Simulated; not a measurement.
Computed results, one entry a study.

## Phonons of Au(100) film of 3 layers

The cell holds 3 atoms: 3 Au. Cell: a = 2.797 Å, b = 2.797 Å, c = 31.960 Å, α = 90.0°, β = 90.0°, γ = 90.0°. It derives from Au. Vacuum lies along c.

```xyz
3
Lattice="2.7968 0.0000 0.0000 0.0000 2.7968 0.0000 0.0000 0.0000 31.9600" Properties=species:S:1:pos:R:3
Au    0.0000    0.0000    5.3228
Au    1.3984    1.3984    7.5400
Au    0.0000    0.0000    9.7572
```

```
method                                              : DFT PBE, scalar-relativistic, plane waves, PAW; PAW set soft_1
program                                             : unnamed code
settings of one run                                 : cutoff 420 eV, 6×6×1 k-mesh, Methfessel-Paxton occupations, smearing width 0.2 eV, 2×2×1 q-mesh, PAW set soft 1
cost                                                : 6 runs, 7 min in all on 4 threads of Arm Neoverse V1, shared host (the runs of this entry)
notes                                               : Values taken over the cell’s volume include its vacuum. The program’s warnings: eigensolver not converged, symmetry narrowed by fft grid and vibrations at or below zero. No spin–orbit coupling, which matters for Au. The structure is a hand-built model. The structure was built by hand as an ordered model, and its stability against other phases was not tested.
phonon run of the rows without a label of their own : PBE, q 2×2×1, k 6×6×1
softest mode on the q mesh                          : 19.9 cm⁻¹ at q = (0, 0, 0)
highest frequency, solved or plainly interpolated   : 153 cm⁻¹
```

No coupling constant or resistivity was obtained: the scattering run stopped at an imaginary mode. Spin–orbit coupling, left out here, matters for Au.

[Logs are printed without paths, hosts, clocks, repeated set-up lines and the standing remarks that a program may print on its own settings, such as how far it seeks lower states.]

[Hosts, paths, dates, database ids (printed as entryN), source tags and the programs' standing remarks are cut or masked in the printed files.]
